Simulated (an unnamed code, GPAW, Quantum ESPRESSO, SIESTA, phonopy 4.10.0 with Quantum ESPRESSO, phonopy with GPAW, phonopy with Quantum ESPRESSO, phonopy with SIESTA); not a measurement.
# TiSnS3 (Pm-3m): modes at Γ in several programs

Aim: the zone-centre modes of TiSnS3 (Pm-3m) from the forces on displaced atoms, in more than one program.

Method: DFT LDA, scalar-relativistic, plane waves, JTH PAW pseudopotentials (first level), in Quantum ESPRESSO 7.5.

The structure was built from a prototype and need not be the compound's stable phase.

## 1. The structure

The structure is cubic, space group Pm-3m (No. 221). Conventional cell: a = 4.792 Å, b = 4.792 Å, c = 4.792 Å, α = 90.00°, β = 90.00°, γ = 90.00°. Nearest to Sn lie 12 S at 3.39 Å. Ti has 6 S at 2.40 Å nearest. Nearest to S lie 2 Ti at 2.40 Å. Farther neighbours and most contacts between anions are not listed.

## 2. A first look

A cheap run with smearing and empty bands tells whether the crystal has a gap, which sets the smearing width and the k meshes later on.

This step: DFT LDA, scalar-relativistic, plane waves, PAW; PAW set soft_1 (unnamed code).

input.yaml reads:

```yaml
crystal:
  lattice:
    - [4.7922, 0.0, 0.0]
    - [0.0, 4.7922, 0.0]
    - [0.0, 0.0, 4.7922]
  atoms:
    - { symbol: Sn, position: [0.0, 0.0, 0.0] }
    - { symbol: Ti, position: [0.5, 0.5, 0.5] }
    - { symbol: S, position: [0.5, 0.5, 0.0] }
    - { symbol: S, position: [0.5, 0.0, 0.5] }
    - { symbol: S, position: [0.0, 0.5, 0.5] }
kpoints:
  mp_grid: { grid: [4, 4, 4] }
hamiltonian:
  xc: lda
  pseudopotentials: { kind: paw, paw: { folder: soft_1 }, xc_functional: pbe }
scf:
  occupations: { method: gaussian, width: 0.1 }
output:
  forces: true
  stress: true
  eigenvalues: true
```

On the command line:

```console
$ dft run input.yaml --threads 4 --pin off --max-ram 9216MiB --backend cpu --events-out ev --progress --plain --runs-dir out
```

Numbers of over 12 decimals in the logs are rounded to 6 here.

Log:

```text
Engine: dft, aarch64-unknown-linux-gnu
Pseudopotentials: kind: paw
Pseudopotential: Sn, paw, valence charge 14, recommended cutoff 420 eV (normal), soft_1/Sn.paw
Pseudopotential: Ti, paw, valence charge 12, recommended cutoff 420 eV (normal), soft_1/Ti.paw
Pseudopotential: S, paw, valence charge 6, recommended cutoff 420 eV (normal), soft_1/S.paw
Functional definition: SPW92
  exchange = slater_x
  correlation = pw_c
Crystal: 5 atoms, lattice volume = 110.054 Å³
Basis set: ecut = 420 eV, 2109 PW (Γ)
Bands: 27, of which v1, the nominal top of the filled ones, is band 22 counted from 1 (21 counted from 0)
Symmetry: 48 space group operations
Space group: Pm-3m (ITA 221), of the structure as read, at distance tolerance 4.8e-5 Å
k-points: 10 of 64
Non-local potential: Sn, projectors of the file, l = 0: 2, l = 1: 2, l = 2: 2, l = 3: 1
Non-local potential: Ti, projectors of the file, l = 0: 3, l = 1: 2, l = 2: 3, l = 3: 1
[...]
--- Forces (eV/Å), atoms counted from 1 ---
  atom   1  Sn    -0.00000000    -0.00000000     0.00000000
  atom   2  Ti     0.00000000    -0.00000000     0.00000000
  atom   3  S      0.00000000     0.00000000     0.00000000
  atom   4  S      0.00000000    -0.00000000     0.00000000
  atom   5  S      0.00000000    -0.00000000     0.00000000
  max |Σ_I F_I| component: 7.35e-29 eV/Å
--- Stress (GPa, compression-positive) ---
       -7.338852       0.000000       0.000000
        0.000000      -7.338852       0.000000
        0.000000       0.000000      -7.338852
  P = ⅓ Tr σ = -7.3389 GPa (-73.389 kbar)
--- Band table (eV; the first three rows and the last of 10) ---
  k-point 0: bands = [... 18 lower, 6.1994, 6.6324, 6.6324, 6.6324, 7.4303, 7.4303, 7.4303, 8.8232, ... 1 higher]
  k-point 1: bands = [... 18 lower, 5.8861, 5.9190, 6.6018, 6.6018, 7.4551, 8.4346, 8.4346, 8.8429, ... 1 higher]
  k-point 2: bands = [... 18 lower, 5.6181, 6.4442, 6.7461, 6.7461, 7.4803, 7.9203, 8.8559, 8.8648, ... 1 higher]
  k-point 9: bands = [... 18 lower, 3.8702, 7.5840, 7.5840, 7.5840, 8.7483, 8.7483, 8.7483, 11.5668, ... 1 higher]
[key lines of the parts left out:]
SCF converged after 8 iterations
Free energy (F): -10941.848150 eV
Fermi energy:    7.514112 eV
```

It took 1.2 s on 4 threads of Arm Neoverse V2, shared host; peak memory 0.37 GiB.

Numbers from this step:

| Quantity | Value |
| --- | --- |
| pressure | -7.339 GPa |
| volume per atom | 22.01 Å³ |
| gap on the k-mesh | 0 eV |

No gap opens on this mesh, so smearing is kept; the start stands at -7.3 GPa.

## 3. The level's own cell, Quantum ESPRESSO LDA

A level has its own equilibrium cell, which is sought here; levels that aren't relaxed below take the first one's cell. Plane waves with JTH PAW potentials: the basis doesn't move with the atoms and converges with the cutoff.

This step: DFT LDA, scalar-relativistic, plane waves, JTH PAW pseudopotentials (Quantum ESPRESSO 7.5).

relax.py reads:

```python
import os
import numpy as np
from ase.io import read, write
from ase.calculators.espresso import Espresso, EspressoProfile
from ase.constraints import FixSymmetry
from ase.optimize import BFGS
from ase.filters import FrechetCellFilter

def calculator(label):
    return Espresso(profile=EspressoProfile(command='mpirun -n 4 pw.x -nk 4', pseudo_dir=os.path.abspath('pseudo')), directory=label,
                    pseudopotentials={'Sn': 'Sn.upf', 'Ti': 'Ti.upf', 'S': 'S.upf'}, kpts=(8, 8, 8),
                    input_data=dict(ecutwfc=54.0, ecutrho=270.0, occupations='smearing', smearing='fd', degauss=0.00735, conv_thr=1e-10,
                                    mixing_beta=0.7, electron_maxstep=200, tprnfor=True, tstress=True))

atoms = read('POSCAR')
atoms.set_constraint(FixSymmetry(atoms, symprec=1e-3))
atoms.calc = calculator('relax')
opt = BFGS(FrechetCellFilter(atoms), trajectory='relax.traj')
if not opt.run(fmax=0.002, steps=80):
    raise RuntimeError('relaxation not converged')
print('cell', atoms.cell.cellpar().round(4), 'volume per atom', round(atoms.get_volume() / len(atoms), 4))
```

POSCAR reads:

```
Sn Ti S 
 1.0000000000000000
     4.7922000000000002    0.0000000000000000    0.0000000000000000
     0.0000000000000000    4.7922000000000002    0.0000000000000000
     0.0000000000000000    0.0000000000000000    4.7922000000000002
 Sn  Ti  S  
   1   1   3
Direct
  0.0000000000000000  0.0000000000000000  0.0000000000000000
  0.5000000000000000  0.5000000000000000  0.5000000000000000
  0.5000000000000000  0.5000000000000000  0.0000000000000000
  0.5000000000000000  0.0000000000000000  0.5000000000000000
  0.0000000000000000  0.5000000000000000  0.5000000000000000
```

On the command line:

```console
$ python relax.py
```

Log:

```text
[clock times left out]
Step          Energy          fmax
BFGS:    0   -10926.054972        0.982113
BFGS:    1   -10926.093795        0.902598
BFGS:    2   -10926.280767        0.116221
BFGS:    3   -10926.284722        0.011214
BFGS:    4   -10926.284641        0.000478
cell [ 4.6443  4.6443  4.6443 90.     90.     90.    ] volume per atom 20.0353
```

The steps of the relaxation:

| step | energy less that of the first step (eV) | volume (Å³) |
| --- | --- | --- |
| 1 | 0.0000 | 110.05 |
| 2 | -0.0388 | 109.13 |
| 3 | -0.2258 | 99.19 |
| 4 | -0.2298 | 100.27 |
| 5 | -0.2297 | 100.18 |

| conventional cell, symmetrised | before | after | change |
| --- | --- | --- | --- |
| a (Å) | 4.792 | 4.644 | -3.1 % |
| b (Å) | 4.792 | 4.644 | -3.1 % |
| c (Å) | 4.792 | 4.644 | -3.1 % |
| volume (Å³/atom) | 22.01 | 20.04 | -9.0 % |

The relaxed structure:

```cif
data_structure
_symmetry_space_group_name_H-M 'P 1'
_symmetry_Int_Tables_number 1
_cell_length_a 4.6443
_cell_length_b 4.6443
_cell_length_c 4.6443
_cell_angle_alpha 90.000
_cell_angle_beta 90.000
_cell_angle_gamma 90.000
_cell_volume 100.18
loop_
_atom_site_label
_atom_site_type_symbol
_atom_site_fract_x
_atom_site_fract_y
_atom_site_fract_z
_atom_site_occupancy
Sn1 Sn 0.00000 0.00000 0.00000 1
Ti2 Ti 0.50000 0.50000 0.50000 1
S3 S 0.50000 0.50000 0.00000 1
S4 S 0.50000 0.00000 0.50000 1
S5 S 0.00000 0.50000 0.50000 1
```

Worked out from the results:

```yaml
volume_per_atom: 20.04 Å³
```

The cutoff is raised for this step, since the stress converges more slowly than the forces and a low one would shrink the cell.

## 4. Forces on displaced atoms, Quantum ESPRESSO LDA (own cell)

At the zone centre all cells move alike, so single atoms of the unit cell are moved, by 0.02 Å along the few directions that symmetry leaves unlike.

forces.py reads:

```python
import os
import numpy as np
from ase.io import read, write
from ase.calculators.espresso import Espresso, EspressoProfile
from glob import glob

def calculator(label):
    return Espresso(profile=EspressoProfile(command='mpirun -n 4 pw.x -nk 4', pseudo_dir=os.path.abspath('pseudo')), directory=label,
                    pseudopotentials={'Sn': 'Sn.upf', 'Ti': 'Ti.upf', 'S': 'S.upf'}, kpts=(8, 8, 8),
                    input_data=dict(ecutwfc=40.0, ecutrho=200.0, occupations='smearing', smearing='fd', degauss=0.00735, conv_thr=1e-10,
                                    mixing_beta=0.7, electron_maxstep=200, tprnfor=True, tstress=False))

forces = []
for name in sorted(glob('POSCAR-*')):
    atoms = read(name, format='vasp')
    atoms.calc = calculator(name.replace('POSCAR', 'disp'))
    forces.append(atoms.get_forces())
    print(name, 'energy', round(atoms.get_potential_energy(), 6), 'eV  largest force', round(float(abs(forces[-1]).max()), 5), 'eV/A', flush=True)
np.save('forces.npy', np.array(forces))
```

POSCAR reads:

```
Sn Ti S 
 1.0000000000000000
     4.6443206999999980    0.0000000000000000    0.0000000000000000
     0.0000000000000000    4.6443206999999980    0.0000000000000000
     0.0000000000000000    0.0000000000000000    4.6443206999999980
 Sn  Ti  S  
   1   1   3
Direct
  0.0000000000000000  0.0000000000000000  0.0000000000000000
  0.5000000000000000  0.5000000000000000  0.5000000000000000
  0.5000000000000000  0.5000000000000000  0.0000000000000000
  0.5000000000000000  0.0000000000000000  0.5000000000000000
  0.0000000000000000  0.5000000000000000  0.5000000000000000
```

displace.py reads:

```python
import phonopy
from phonopy.interface.calculator import read_crystal_structure, write_supercells_with_displacements

cell, info = read_crystal_structure('POSCAR', interface_mode='vasp')
ph = phonopy.Phonopy(cell, supercell_matrix=[1, 1, 1], primitive_matrix='P')
ph.generate_displacements(distance=0.02)
write_supercells_with_displacements('vasp', ph.supercell, ph.supercells_with_displacements)
ph.save('phonopy_disp.yaml')
print(len(ph.supercells_with_displacements), 'displaced supercells of', len(ph.supercell), 'atoms')
```

On the command line:

```console
$ python displace.py
$ python forces.py
```

Log:

```text
POSCAR-001 energy -10926.261682 eV  largest force 0.05891 eV/A
POSCAR-002 energy -10926.260219 eV  largest force 0.15503 eV/A
POSCAR-003 energy -10926.259777 eV  largest force 0.19365 eV/A
```

The largest force components lie between 0.059 and 0.19 eV/Å. The forces are taken at 40 Ry, well under the cutoff of the relaxation, so they carry a larger basis error.

## 5. From forces to phonons, Quantum ESPRESSO LDA (own cell)

Forces over shifts give the constants, symmetry fills in the rest, and the drift of the forces is removed so that the acoustic modes vanish at Γ.

phonons.py reads:

```python
import numpy as np
import phonopy

ph = phonopy.load('phonopy_disp.yaml', produce_fc=False, is_nac=False)
f = np.load('forces.npy')
ph.forces = f - f.mean(axis=1, keepdims=True)
ph.produce_force_constants()
ph.symmetrize_force_constants()
ph.run_qpoints([[0, 0, 0]])
print('THz', np.round(ph.qpoints.frequencies[0], 3))
ph.set_irreps([0, 0, 0], degeneracy_tolerance=0.05)
ph.show_irreps()
```

On the command line:

```console
$ python phonons.py
```

Log:

```text
THz [-4.015 -4.015 -4.015 -2.802 -2.802 -2.802 -0.265 -0.265 -0.265 -0.
 -0.     0.    11.691 11.691 11.691]

-------------------------------
  Irreducible representations
-------------------------------
q-point: [0. 0. 0.]
Point group: m-3m
Point group at q-point: m-3m

Original rotation matrices:

     1         2         3         4         5         6
 --------  --------  --------  --------  --------  --------
  1  0  0  -1  0  0   0 -1  0   0  1  0  -1  0  0   1  0  0
  0  1  0   0 -1  0   1  0  0  -1  0  0   0 -1  0   0  1  0
  0  0  1   0  0 -1   0  0  1   0  0 -1   0  0  1   0  0 -1

     7         8         9        10        11        12
 --------  --------  --------  --------  --------  --------
  0  1  0   0 -1  0   1  0  0  -1  0  0   0 -1  0   0  1  0
 -1  0  0   1  0  0   0 -1  0   0  1  0  -1  0  0   1  0  0
  0  0  1   0  0 -1   0  0 -1   0  0  1   0  0 -1   0  0  1

    13        14        15        16        17        18
 --------  --------  --------  --------  --------  --------
 -1  0  0   1  0  0   0  1  0   0 -1  0   0  0  1   0  0 -1
  0  1  0   0 -1  0   1  0  0  -1  0  0   1  0  0  -1  0  0
  0  0 -1   0  0  1   0  0 -1   0  0  1   0  1  0   0 -1  0

    19        20        21        22        23        24
 --------  --------  --------  --------  --------  --------
  0  0  1   0  0 -1   0  0  1   0  0 -1   0  0  1   0  0 -1
  0 -1  0   0  1  0  -1  0  0   1  0  0   0  1  0   0 -1  0
  1  0  0  -1  0  0   0 -1  0   0  1  0  -1  0  0   1  0  0

    25        26        27        28        29        30
 --------  --------  --------  --------  --------  --------
  0  0 -1   0  0  1   0  0 -1   0  0  1   0  0 -1   0  0  1
  1  0  0  -1  0  0   0 -1  0   0  1  0  -1  0  0   1  0  0
  0 -1  0   0  1  0  -1  0  0   1  0  0   0  1  0   0 -1  0

    31        32        33        34        35        36
 --------  --------  --------  --------  --------  --------
  0  0 -1   0  0  1   0  1  0   0 -1  0   1  0  0  -1  0  0
[...]
37        38        39        40        41        42
 --------  --------  --------  --------  --------  --------
[...]
43        44        45        46        47        48
 --------  --------  --------  --------  --------  --------
[...]
Transformation matrix:

 1.000  0.000  0.000
 0.000  1.000  0.000
 0.000  0.000  1.000

Rotation matrices after transformation matrix:

     E         i        C4        S4       C4^2       sgh
 --------  --------  --------  --------  --------  --------
[...]
C4        S4       C4^2       sgh       C2        sgd
 --------  --------  --------  --------  --------  --------
[...]
C4^2       sgh       C2        sgd       C3        S6
 --------  --------  --------  --------  --------  --------
[...]
C2        sgd       C3        S6        C4        S4
 --------  --------  --------  --------  --------  --------
[...]
C3        S6        C2        sgd       C3        S6
 --------  --------  --------  --------  --------  --------
[...]
C4        S4        C3        S6        C4        S4
 --------  --------  --------  --------  --------  --------
[...]
0  1  0   0 -1  0   0  0  1   0  0 -1   0  0  1   0  0 -1
  1  0  0  -1  0  0   1  0  0  -1  0  0   0 -1  0   0  1  0

    C3        S6        C2        sgd       C3        S6
 --------  --------  --------  --------  --------  --------
  0 -1  0   0  1  0  -1  0  0   1  0  0   0 -1  0   0  1  0
  0  0  1   0  0 -1   0  0  1   0  0 -1   0  0 -1   0  0  1
 -1  0  0   1  0  0   0  1  0   0 -1  0   1  0  0  -1  0  0

    C2        sgd       C3        S6        C4        S4
 --------  --------  --------  --------  --------  --------
 -1  0  0   1  0  0   0  1  0   0 -1  0   1  0  0  -1  0  0
  0  0 -1   0  0  1   0  0 -1   0  0  1   0  0 -1   0  0  1
  0 -1  0   0  1  0  -1  0  0   1  0  0   0  1  0   0 -1  0

Character table:

  1 (  -4.015): T1u
    ( 3,   0.0) ( 3, 180.0) ( 1,   0.0) ( 1, 180.0) ( 1, 180.0) ( 1,   0.0)
    ( 1,   0.0) ( 1, 180.0) ( 1, 180.0) ( 1,   0.0) ( 1, 180.0) ( 1,   0.0)
    ( 1, 180.0) ( 1,   0.0) ( 1, 180.0) ( 1,   0.0) ( 0,   0.0) ( 0,   0.0)
    ( 1, 180.0) ( 1,   0.0) ( 0,   0.0) ( 0,   0.0) ( 1,   0.0) ( 1, 180.0)
    ( 0,   0.0) ( 0,   0.0) ( 1, 180.0) ( 1,   0.0) ( 0,   0.0) ( 0,   0.0)
    ( 1,   0.0) ( 1, 180.0) ( 0,   0.0) ( 0,   0.0) ( 1,   0.0) ( 1, 180.0)
    ( 0,   0.0) ( 0,   0.0) ( 1, 180.0) ( 1,   0.0) ( 0,   0.0) ( 0,   0.0)
    ( 1, 180.0) ( 1,   0.0) ( 0,   0.0) ( 0,   0.0) ( 1,   0.0) ( 1, 180.0)

  4 (  -2.802): T2u
    ( 3,   0.0) ( 3, 180.0) ( 1, 180.0) ( 1,   0.0) ( 1, 180.0) ( 1,   0.0)
    ( 1, 180.0) ( 1,   0.0) ( 1, 180.0) ( 1,   0.0) ( 1,   0.0) ( 1, 180.0)
    ( 1, 180.0) ( 1,   0.0) ( 1,   0.0) ( 1, 180.0) ( 0,   0.0) ( 0,   0.0)
    ( 1,   0.0) ( 1, 180.0) ( 0,   0.0) ( 0,   0.0) ( 1, 180.0) ( 1,   0.0)
    ( 0,   0.0) ( 0,   0.0) ( 1,   0.0) ( 1, 180.0) ( 0,   0.0) ( 0,   0.0)
    ( 1, 180.0) ( 1,   0.0) ( 0,   0.0) ( 0,   0.0) ( 1, 180.0) ( 1,   0.0)
    ( 0,   0.0) ( 0,   0.0) ( 1,   0.0) ( 1, 180.0) ( 0,   0.0) ( 0,   0.0)
    ( 1,   0.0) ( 1, 180.0) ( 0,   0.0) ( 0,   0.0) ( 1, 180.0) ( 1,   0.0)

  7 (  -0.265): T1u
[...]
10 (  -0.000): T1u
[...]
13 (  11.691): T1u
    ( 3,   0.0) ( 3, 180.0) ( 1,   0.0) ( 1, 180.0) ( 1, 180.0) ( 1,   0.0)
    ( 1,   0.0) ( 1, 180.0) ( 1, 180.0) ( 1,   0.0) ( 1, 180.0) ( 1,   0.0)
    ( 1, 180.0) ( 1,   0.0) ( 1, 180.0) ( 1,   0.0) ( 0,   0.0) ( 0,   0.0)
    ( 1, 180.0) ( 1,   0.0) ( 0,   0.0) ( 0,   0.0) ( 1,   0.0) ( 1, 180.0)
    ( 0,   0.0) ( 0,   0.0) ( 1, 180.0) ( 1,   0.0) ( 0,   0.0) ( 0,   0.0)
    ( 1,   0.0) ( 1, 180.0) ( 0,   0.0) ( 0,   0.0) ( 1,   0.0) ( 1, 180.0)
    ( 0,   0.0) ( 0,   0.0) ( 1, 180.0) ( 1,   0.0) ( 0,   0.0) ( 0,   0.0)
    ( 1, 180.0) ( 1,   0.0) ( 0,   0.0) ( 0,   0.0) ( 1,   0.0) ( 1, 180.0)
```

Numbers from this step:

```
highest optical zone-centre mode (no LO-TO term) : 390.0 cm⁻¹
lowest optical zone-centre mode                  : -133.9 cm⁻¹
```

No LO-TO term; unit eigenvectors of the mass-weighted matrix. Modes at Γ, with each element's share of the kinetic energy (negative means imaginary):

| mode | frequency (cm⁻¹) | symmetry | Sn % | Ti % | S % |
| --- | --- | --- | --- | --- | --- |
| 1 | -133.9 | T1u | 38 | 1 | 62 |
| 2 | -133.9 | T1u | 38 | 1 | 62 |
| 3 | -133.9 | T1u | 38 | 1 | 62 |
| 4 | -93.5 | T2u | 0 | 0 | 100 |
| 5 | -93.5 | T2u | 0 | 0 | 100 |
| 6 | -93.5 | T2u | 0 | 0 | 100 |
| 7 | -8.8 | T1u | 17 | 65 | 18 |
| 8 | -8.8 | T1u | 17 | 65 | 18 |
| 9 | -8.8 | T1u | 17 | 65 | 18 |
| 10 | 0.0 | T1u | 45 | 18 | 37 |
| 11 | 0.0 | T1u | 45 | 18 | 37 |
| 12 | 0.0 | T1u | 45 | 18 | 37 |
| 13 | 390.0 | T1u | 0 | 16 | 84 |
| 14 | 390.0 | T1u | 0 | 16 | 84 |
| 15 | 390.0 | T1u | 0 | 16 | 84 |

Displacements in mode 1 (-133.9 cm⁻¹), the largest set to 1:
```
Sn1  0.04  0.04  0.59
Ti2  0.01  0.01  0.11
S3  -0.06 -0.08 -0.35
S4  -0.06 -0.03 -1.00
S5  -0.02 -0.08 -1.00
```

Displacements in mode 4 (-93.5 cm⁻¹), the largest set to 1:
```
Sn1  0.00  0.00  0.00
Ti2  0.00  0.00  0.00
S3   0.32  0.19  0.00
S4  -0.32  0.00 -1.00
S5   0.00 -0.19  1.00
```

The lowest optical mode at Γ is imaginary, 134i cm⁻¹.

## 6. Displaced cells, SIESTA LDA TZP

Strictly confined atomic orbitals (TZP) keep the basis small; forces then carry an error of the basis and a ripple from the real-space grid.

This step: DFT LDA, numerical atomic orbitals (TZP), PseudoDojo norm-conserving pseudopotentials converted to PSML (SIESTA 5.4.2).

forces.py reads:

```python
import os
import numpy as np
from ase.io import read, write
from ase.units import Rydberg
from ase.calculators.siesta import Siesta
from ase.calculators.siesta.parameters import Species
from glob import glob

def calculator(label):
    return Siesta(label='siesta', directory=label, command='mpirun -n 4 siesta < PREFIX.fdf > PREFIX.out', xc='PW92', basis_set='TZP',
                  energy_shift=0.002 * Rydberg, mesh_cutoff=800 * Rydberg, spin='non-polarized', pseudo_path=os.path.abspath('pseudo'), symlink_pseudos=True,
                  species=[Species(symbol=e, basis_set='TZP', pseudopotential=e + '.psml') for e in ['Sn', 'Ti', 'S']],
                  fdf_arguments={'kgrid.MonkhorstPack': ['8 0 0 0.0', '0 8 0 0.0', '0 0 8 0.0'], 'SCF.DM.Tolerance': 1e-6, 'MaxSCFIterations': 200, 'SCF.MustConverge': True,
                                 'ElectronicTemperature': '0.1 eV', 'SCF.Mixer.Weight': 0.2, 'SCF.Mixer.History': 8, 'Diag.ParallelOverK': True,
                                 'Grid.CellSampling': ['0.5 0.5 0.0', '0.5 0.0 0.5', '0.0 0.5 0.5']})

forces = []
for name in sorted(glob('POSCAR-*')):
    atoms = read(name, format='vasp')
    atoms.calc = calculator(name.replace('POSCAR', 'disp'))
    forces.append(atoms.get_forces())
    print(name, 'energy', round(atoms.get_potential_energy(), 6), 'eV  largest force', round(float(abs(forces[-1]).max()), 5), 'eV/A', flush=True)
np.save('forces.npy', np.array(forces))
```

POSCAR is that of step 4.

displace.py is that of step 4.

On the command line:

```console
$ python displace.py
$ python forces.py
```

Log:

```text
POSCAR-001 energy -4658.480286 eV  largest force 0.05265 eV/A
POSCAR-002 energy -4658.478965 eV  largest force 0.1622 eV/A
POSCAR-003 energy -4658.47839 eV  largest force 0.20091 eV/A
```

Hardware: 4 MPI ranks.

Numbers from this step:

* net force left over, by displaced cell: 1.50e-4, 5.00e-5, 4.00e-5 eV/Å

The largest force components lie between 0.053 and 0.20 eV/Å.

(Continued in part 2 of 2.)

[Host names and launcher messages were left out of these logs when they were recorded.]

[Logs are printed without paths, hosts, clocks, repeated set-up lines and the standing remarks that a program may print on its own settings, such as how far it seeks lower states.]

[Hosts, paths, dates, database ids (printed as entryN), source tags and the programs' standing remarks are cut or masked in the printed files.]
